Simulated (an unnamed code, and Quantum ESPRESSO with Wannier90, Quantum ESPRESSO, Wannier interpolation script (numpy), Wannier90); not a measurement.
# 1T PtSSe monolayer: Hall conductivities by two programs

The same cell of 1T PtSSe monolayer goes through two programs. Which numbers are robust?

Program: unnamed code, and Quantum ESPRESSO with Wannier90. Level of theory: PBE, plane waves, spinors with spin–orbit coupling; Wannier interpolation. Results are calculated unless marked as measured.

Report form: the programs' logs are mostly left out.

## Step 1: Starting point

The cell holds 3 atoms: 1 Pt, 1 S and 1 Se. Its edges and angles: a = 3.409 Å, b = 3.409 Å, c = 15.860 Å, α = 90.0°, β = 90.0°, γ = 120.0°. own sheet built from covalent radii, 13 A of vacuum; start for a relaxation. Vacuum lies along c.

 

## Step 2: Coarse relaxation

The built sheet is only a guess, so atoms and in-plane cell are relaxed first, cheaply: no spin–orbit coupling and a coarse mesh. The height of the cell is held.

Contents of input.yaml:

```yaml
crystal:
  lattice:
    - [3.40942, 0.0, 0.0]
    - [-1.70471, 2.952644, 0.0]
    - [0.0, 0.0, 15.86]
  atoms:
    - { symbol: Pt, position: [0.0, 0.0, 0.50526045] }
    - { symbol: S, position: [0.33333333, 0.66666667, 0.5875516] }
    - { symbol: Se, position: [0.66666667, 0.33333333, 0.40718794] }
kpoints:
  mp_grid: { grid: [6, 6, 1] }
scf:
  occupations: { method: fermi_dirac, width: 0.05 }
  max_iter: 100
hamiltonian:
  xc: pbe
relax:
  adjacent_minimum: "off"
  f_tol: 0.05
  max_steps: 40
  cell: { fix: [c, alpha, beta] }
```

On the command line:

```console
$ dft run input.yaml --threads 4 --pin off --max-ram 10240MiB --backend cpu --events-out ev --progress --plain --runs-dir out
```

It took 4.2 s on 4 threads of Arm Neoverse V2, shared host; peak memory 0.44 GiB.

Step by step:

```csv
step,energy less that of the first step (eV),largest force component (eV/Å),pressure (GPa),volume (Å³)
1,0.0000,0.6705,2.99,159.66
2,-0.3207,0.4625,0.72,175.65
3,-0.3658,0.1449,0.25,183.98
4,-0.3671,0.0370,-0.05,184.05
5*,-0.3695,0.0376,-0.03,184.05
```

Relaxation steps marked * repeat the geometry before them on a plane-wave basis chosen anew for their cell, so energy and pressure can jump there.

The run keeps the 6 symmetry operations that it works with, so distortions that break them were not tested.

```csv
cell as run,before,after,change
a (Å),3.409,3.661,+7.4 %
b (Å),3.409,3.661,+7.4 %
```

The atoms that moved most (Å, along periodic axes as changes of fractional coordinates times the final cell, across vacuum about the mean position):

```csv
atom,dx,dy,dz,length
Se3,0.000,0.000,0.179,0.179
S2,0.000,0.000,-0.138,0.138
Pt1,0.000,0.000,-0.041,0.041
```

Final coordinates:

```xyz
3
Lattice="3.6605 0.0000 0.0000 -1.8303 3.1701 0.0000 0.0000 0.0000 15.8600" Properties=species:S:1:pos:R:3
Pt    0.0000    0.0000    7.9724
S     0.0000    2.1134    9.1806
Se    1.8303    1.0567    6.6370
```

## Step 3: Relaxation

A finer mesh and a tighter force limit finish the relaxation; a new start also renews the basis for the changed cell.

Contents of input.yaml:

```yaml
crystal:
  lattice:
    - [3.66054844, 0.0, 0.0]
    - [-1.83027422, 3.1701279408, 0.0]
    - [0.0, 0.0, 15.86]
  atoms:
    - { symbol: Pt, position: [0.0, 0.0, 0.5026739915] }
    - { symbol: S, position: [0.3333333333, 0.6666666667, 0.5788529509] }
    - { symbol: Se, position: [0.6666666667, 0.3333333333, 0.4184730476] }
kpoints:
  mp_grid: { grid: [8, 8, 1] }
scf:
  occupations: { method: fermi_dirac, width: 0.05 }
  max_iter: 100
hamiltonian:
  xc: pbe
relax:
  adjacent_minimum: "off"
  f_tol: 0.01
  max_steps: 60
  cell: { fix: [c, alpha, beta] }
```

The job ended after 2.9 s (4 threads; peak memory 0.44 GiB; 10 s of CPU time).

Little changed from the start: no atom moved by 0.005 Å and no cell edge by 0.1 %.

## Step 4: Self-consistent run, the unnamed code

Without spin–orbit coupling the spin Hall conductivity of a non-magnetic crystal vanishes, so the run uses two-component states. It also sets the energy scale for the windows of the Wannier step. A path through the zone is solved too, as a test for the model.

Contents of input.yaml:

```yaml
crystal:
  lattice:
    - [3.6606926245, 0.0, 0.0]
    - [-1.8303463123, 3.1702528083, 0.0]
    - [0.0, 0.0, 15.86]
  atoms:
    - { symbol: Pt, position: [0.0, 0.0, 0.5027556178] }
    - { symbol: S, position: [0.3333333333, 0.6666666667, 0.5786831895] }
    - { symbol: Se, position: [0.6666666667, 0.3333333333, 0.4185611828] }
kpoints:
  mp_grid: { grid: [7, 7, 1] }
  band_path:
    path:
      - [0.0, 0.0, 0.0]
      - [0.5, 0.0, 0.0]
      - [0.3333333333, 0.3333333333, 0.0]
      - [0.0, 0.0, 0.0]
    npoints: 15
scf:
  occupations: { method: fermi_dirac, width: 0.05 }
  n_extra_bands: 8
  max_iter: 120
hamiltonian:
  xc: pbe
magnetization:
  noncollinear: true
  spin_orbit: true
output:
  write_bands: true
  eigenvalues: true
checkpoint:
  write: ck
```

Elapsed: 16 s, on 4 threads; peak memory 0.97 GiB; 63 s of CPU time.

This step gave:

| Quantity | Value |
| --- | --- |
| Fermi energy | 0.3058 eV |
| gap, the smaller of mesh and path | 1.35 eV |

The run, held to time reversal, converged; its Fermi energy lies at 0.31 eV on this program's zero.

## Step 5: Topological invariants

The run restarts from the converged density, follows the filled states over planes of the zone, and reads parities where the symmetry of the state allows it.

input.yaml, the sections that differ from step 4:

```yaml
kpoints:
  mp_grid: { grid: [7, 7, 1] }
checkpoint:
  read: ck
output:
  topological_invariants: true
# crystal, scf, hamiltonian, magnetization: as in step 4
```

Run time: 17 s. Hardware: 4 threads; peak memory 0.96 GiB; 63 s of CPU time.

Planes of the zone:

```csv
normal,place,result
b3,centre,ν = 0
```

The Z₂ index is 0: no edge states are protected by time reversal.

## Step 6: The Wannier set

Hall sums need up to millions of k-points, far too many to solve directly. Wannier functions carry the Hamiltonian from a coarse mesh to any point. States in the frozen window are kept exactly on the mesh, and the wide outer window gives the s and p orbitals states to project on.

Trial orbitals: Pt 6s, Pt 5d, S 3s, S 3p, Se 4s and Se 4p (28 spinor functions). The windows are counted from 0.25 eV, midway between the highest filled and the lowest empty state of the run before: outer to 10.6 eV above it, frozen to 3.6 eV.

input.yaml: that of step 5 with these lines changed.

```diff
@@ -23,2 +23,12 @@
 output:
-  topological_invariants: true
+  wannier:
+    kmesh: [4, 4, 1]
+    projections:
+      - { species: Pt, l: s, shell: 6 }
+      - { species: Pt, l: d, shell: 5 }
+      - { species: S, l: s, shell: 3 }
+      - { species: S, l: p, shell: 3 }
+      - { species: Se, l: s, shell: 4 }
+      - { species: Se, l: p, shell: 4 }
+    seedname: w
+    disentanglement: { window: [-14.74, 10.83], frozen_window: [-14.74, 3.87] }
```

The job ended after 12 s (4 threads; peak memory 0.95 GiB).

The run warns that some states missed the solver's threshold; the test on the path below shows whether that reached the model.

The run wrote the overlaps, projections and energies for the next step.

## Step 7: Interpolation on dense meshes

The spin Berry curvature peaks sharply where spin–orbit coupling splits states near the Fermi energy, so the sum is repeated on finer meshes, and a temperature smooths the occupation step.

A script picks the subspace from the projections, lowers the spread by a short descent, and takes spin and orbital operators from the orthonormalised projections. Pairs of states closer than 0.02 eV are damped in the spin and orbital sums (the key broadening serves the optics alone). Meshes are rounded to multiples of the Wannier mesh, and the results are averaged over the point group, which imposes its zeros and equalities. The tops of the windows are set anew from the energies on the Wannier mesh. The cell holds 15.9 Å along the normal, vacuum included. Logs give S/cm of that cell; tables and results give the sheet's conductance, and components with a current or field along the normal have no meaning.

Contents of berry.in:

```
seed = w
model = projections
fermi_energy = 0.25515
temperature = 100
threads = 4
meshes = 52 52 1  112 112 1  164 164 1
reduce_mesh = true
outer_window = -14.74 10.45
frozen_window = -14.74 3.93
subspace_iterations = 15
spread_steps = 150
start = atomic
broadening = 0.2
plane = -0.5 -0.5 -0.0  1 0 0  0 1 0
plane_points = 61
bands_file = bands.tsv
path = 0 0 0  0.5 -0 0  0.33333333 0.33333333 0  0 0 0
check_window = 2.18
```

On the command line:

```console
$ python berry.py berry.in
```

Elapsed: 6.5 s, on 4 threads; peak memory 0.13 GiB.

The model follows the run's bands within 2.18 eV of the Fermi energy to 37 meV r.m.s. and 153 meV at worst, inside the 50 and 400 meV that were set as limits.

On the meshes from coarse to fine the spin Hall component z:xy at 100 K reads -0.061, -0.062 and -0.062 (hbar/e) e²/h. The value is small.

T = 100 K, mesh [164, 164, 1]. Table of spin Hall conductivity, z:xy by shift of the Fermi energy, zero at the neutral filling:

shift of the Fermi energy (eV), spin Hall conductivity, z:xy ((hbar/e) e²/h) and a bar from the least value:
```
    -1.50      -0.60 ##############
    -1.40      -0.79 ###########
    -1.30      -0.77 ###########
    -1.20      -0.35 ##################
    -1.10      -0.15 #####################
    -1.00       0.02 ########################
    -0.90      -0.06 #######################
    -0.80      -0.14 #####################
    -0.65      -0.22 ####################
    -0.55      -0.06 #######################
    -0.45      -0.06 #######################
    -0.35      -0.06 #######################
    -0.25      -0.06 #######################
    -0.15      -0.06 #######################
    -0.05      -0.06 #######################
     0.00      -0.06 #######################
     0.05      -0.06 #######################
     0.15      -0.06 #######################
     0.25      -0.06 #######################
     0.35      -0.06 #######################
     0.45      -0.06 #######################
     0.55      -0.06 #######################
     0.65      -0.06 #######################
     0.80      -0.01 #######################
     0.90      -0.07 ######################
     1.00      -0.25 ####################
     1.10       0.42 ##############################
     1.20      -0.09 ######################
     1.30      -0.81 ###########
     1.40      -1.50 
     1.50      -1.51
```

## Step 8: The state with spin–orbit coupling, Quantum ESPRESSO

The second program starts from the same cell.

Contents of scf.in:

```
&control
  calculation = 'scf', prefix = 'w', outdir = './tmp', pseudo_dir = './pseudo'
/
&system
  ibrav = 0, nat = 3, ntyp = 3
  ecutwfc = 73
  occupations = 'smearing', smearing = 'fd', degauss = 0.003675
  nbnd = 49
  noncolin = .true., lspinorb = .true.
/
&electrons
  conv_thr = 1e-09, mixing_beta = 0.4, mixing_mode = 'plain', electron_maxstep = 100
/
CELL_PARAMETERS angstrom
 3.66069262 0.00000000 -0.00000000
 -1.83034631 3.17025281 0.00000000
 -0.00000000 0.00000000 15.86000000
ATOMIC_SPECIES
 Pt 1.0 Pt.upf
 S 1.0 S.upf
 Se 1.0 Se.upf
ATOMIC_POSITIONS crystal
 Pt 0.00000000 -0.00000000 0.50275562
 S 0.33333333 0.66666667 0.57868319
 Se 0.66666667 0.33333333 0.41856118
K_POINTS automatic
 7 7 1 0 0 0
```

On the command line:

```console
$ OMP_NUM_THREADS=1 mpirun -n 4 pw.x -nk 4 -in scf.in > scf.out
```

Numbers from this step:

- Fermi energy: 0.393 eV

The run, held to time reversal, converged; its Fermi energy lies at 0.39 eV on this program's zero.

## Step 9: Non-self-consistent run

This interface needs every point of a uniform mesh, without symmetry, and many empty states for the outer window.

Contents of nscf.in:

```
&control
  calculation = 'nscf', prefix = 'w', outdir = './tmp', pseudo_dir = './pseudo', verbosity = 'low'
/
&system
  ibrav = 0, nat = 3, ntyp = 3
  ecutwfc = 73
  occupations = 'smearing', smearing = 'fd', degauss = 0.003675
  nbnd = 112
  noncolin = .true., lspinorb = .true.
  nosym = .true., noinv = .true.
/
&electrons
  conv_thr = 1e-09, mixing_beta = 0.4, mixing_mode = 'plain', electron_maxstep = 100, diago_full_acc = .true.
/
CELL_PARAMETERS angstrom
 3.66069262 0.00000000 -0.00000000
 -1.83034631 3.17025281 0.00000000
 -0.00000000 0.00000000 15.86000000
ATOMIC_SPECIES
 Pt 1.0 Pt.upf
 S 1.0 S.upf
 Se 1.0 Se.upf
ATOMIC_POSITIONS crystal
 Pt 0.00000000 -0.00000000 0.50275562
 S 0.33333333 0.66666667 0.57868319
 Se 0.66666667 0.33333333 0.41856118
K_POINTS crystal
16
 0.0000000000 0.0000000000 0.0000000000 0.06250000
 0.0000000000 0.2500000000 0.0000000000 0.06250000
 0.0000000000 0.5000000000 0.0000000000 0.06250000
 ... (the rest of the uniform mesh)
```

On the command line:

```console
$ OMP_NUM_THREADS=1 mpirun -n 4 pw.x -nk 4 -in nscf.in > nscf.out
```

## Step 10: The interface to Wannier90

Overlaps between neighbouring points give spreads and the position operator; the spin matrices serve the spin current.

Contents of pw2wan.in:

```
&inputpp
  outdir = './tmp', prefix = 'w', seedname = 'w'
  write_mmn = .true., write_amn = .true., write_spn = .true., spn_formatted = .true.
/
```

On the command line:

```console
$ OMP_NUM_THREADS=1 mpirun -n 4 pw2wannier90.x -in pw2wan.in > pw2wannier90.out
```

## Step 11: Wannier90

The subspace is chosen for smoothness across the zone with the frozen states kept; with no localisation steps the functions are the projections of the trial orbitals on that subspace.

Contents of w.win:

```
num_wann = 28
num_bands = 94
exclude_bands = 1-18
dis_win_max = 19.37
dis_froz_max = 4.15
dis_num_iter = 40
dis_conv_tol = 1e-7
dis_mix_ratio = 0.8
num_iter = 0
conv_tol = 1e-6
conv_window = 4
num_print_cycles = 50
guiding_centres = true
spinors = true
spn_formatted = true
write_u_matrices = true
begin projections
f=0.000000,-0.000000,0.502756:s;d
f=0.333333,0.666667,0.578683:s;p
f=0.666667,0.333333,0.418561:s;p
end projections
begin unit_cell_cart
ang
 3.66069262 0.00000000 -0.00000000
 -1.83034631 3.17025281 0.00000000
 -0.00000000 0.00000000 15.86000000
end unit_cell_cart
begin atoms_frac
Pt 0.00000000 -0.00000000 0.50275562
S 0.33333333 0.66666667 0.57868319
Se 0.66666667 0.33333333 0.41856118
end atoms_frac
mp_grid = 4 4 1
begin kpoints
 0.0000000000 0.0000000000 0.0000000000
 0.0000000000 0.2500000000 0.0000000000
 0.0000000000 0.5000000000 0.0000000000
 ... (the rest of the uniform mesh)
end kpoints
```

On the command line:

```console
$ OMP_NUM_THREADS=1 mpirun -n 4 wannier90.x w > wannier90.out
```

Wannier90's subspace iteration was stopped at its cap, which is common practice; the check of the interpolation is the first test of the model.

Read from the output:

```yaml
gauge_invariant_spread: 28.69 Å²
diagonal_spread: 0.04012 Å²
off_diagonal_spread: 10.30 Å²
total_spread: 39.03 Å²
```

Interpolated by postw90 (geninterp) along a path through the zone, the model misses the run's bands near the Fermi energy by 32 meV r.m.s. (147 meV at most).

## Step 12: Berry-phase sums

The same sums are made on Wannier90's model.

A script takes Wannier90's subspace and gauge as they are, with no iterations of its own, and reads the exact spin matrices. Pairs of states closer than 0.02 eV are damped in the spin and orbital sums (the key broadening serves the optics alone). Meshes are rounded to multiples of the Wannier mesh, and the results are averaged over the point group, which imposes its zeros and equalities. The cell holds 15.9 Å along the normal, vacuum included. Logs give S/cm of that cell; tables and results give the sheet's conductance, and components with a current or field along the normal have no meaning.

Contents of berry.in:

```
seed = w
model = wannier90
reduce_mesh = true
fermi_energy = 0.40806
temperature = 100
threads = 4
meshes = 52 52 1  112 112 1  164 164 1
outer_window = -14.7 19.37
frozen_window = -14.7 4.15
broadening = 0.2
plane = -0.5 -0.5 -0.0  1 0 0  0 1 0
plane_points = 61
```

On the command line:

```console
$ python berry.py berry.in
```

Elapsed: 4.8 s, on 4 threads; peak memory 0.14 GiB; 12 s of CPU time.

The model follows the run's bands within 2.24 eV of the Fermi energy to 32 meV r.m.s. and 147 meV at worst, inside the 50 and 400 meV that were set as limits.

On the meshes from coarse to fine the spin Hall component z:xy at 100 K reads -0.047, -0.047 and -0.047 (hbar/e) e²/h. The value is small.

## Step 13: Side by side

Potentials: PAW in the unnamed code, norm-conserving in Quantum ESPRESSO. Cutoffs 420 and 993.2 eV, self-consistent meshes 7×7×1 and 7×7×1, smearing 0.05 and 0.05 eV.

```csv
quantity,unnamed code,Quantum ESPRESSO
spin Hall conductivity ((hbar/e) e²/h),-0.062,-0.047
"miss along the path near the Fermi energy, r.m.s. (eV)",0.03732,0.0322
```

The runs together. Table of spin Hall conductivity by shift of the Fermi energy, zero at the neutral filling; values in (hbar/e) e²/h:

```csv
shift of the Fermi energy (eV),unnamed code,Quantum ESPRESSO
-1.50,-0.601,-0.833
-1.40,-0.787,-0.986
-1.30,-0.773,-0.638
-1.20,-0.354,-0.384
-1.10,-0.149,0.072
-1.00,0.023,0.843
-0.90,-0.061,0.472
-0.80,-0.145,0.1
-0.65,-0.224,-0.047
-0.55,-0.062,-0.047
-0.45,-0.062,-0.047
-0.35,-0.062,-0.047
-0.25,-0.062,-0.047
-0.15,-0.062,-0.047
-0.05,-0.062,-0.047
0.00,-0.062,-0.047
0.05,-0.062,-0.047
0.15,-0.062,-0.047
0.25,-0.062,-0.047
0.35,-0.062,-0.047
0.45,-0.062,-0.047
0.55,-0.062,-0.047
0.65,-0.062,-0.009
0.80,-0.007,0.102
0.90,-0.073,-0.055
1.00,-0.249,0.097
1.10,0.419,-0.456
1.20,-0.094,-0.418
1.30,-0.807,-1.03
1.40,-1.50,-1.43
1.50,-1.51,-1.15
```

## Step 14: Results

```
spin Hall conductivity, unnamed           : -0.062 (hbar/e) e²/h
spin Hall conductivity, Quantum ESPRESSO  : -0.047 (hbar/e) e²/h
direct gap between filled and empty bands : open
Z₂ index of the sheet                     : 0
```

**Reading.** The spin Hall conductivities, -0.062 and -0.047, differ by 24 % of the larger, more than the last mesh step of either sum. The cause can lie in the models or in the self-consistent states themselves; these runs don't tell which. The Z₂ index is 0: no edge states are protected by time reversal. The zeros of the two scans lie at different places in the gap, so features outside it appear shifted against each other. Both models are summed by one script on like meshes, so this tests the states and the Wannier functions, not the sum. The spin operators differ too: projected for the unnamed code, exact for Quantum ESPRESSO. Only the intrinsic part is computed; wherever there are carriers, scattering adds side-jump and skew parts of either sign.

[Logs and program files are shortened in this print: banners, set-up blocks, solver, clock and traceback lines can be left out without a mark of their own.]

[Logs are printed without paths, hosts, clocks, repeated set-up lines and the standing remarks that a program may print on its own settings, such as how far it seeks lower states.]

[Hosts, paths, dates, database ids (printed as entryN), source tags and the programs' standing remarks are cut or masked in the printed files.]

[Where a cell is said to come from a database of computed structures, the database is the Materials Project.]

[Lattice constants of own cells that a recipe calls measured were typed without a cited source.]

[This study's Quantum ESPRESSO runs used version 7.5.]
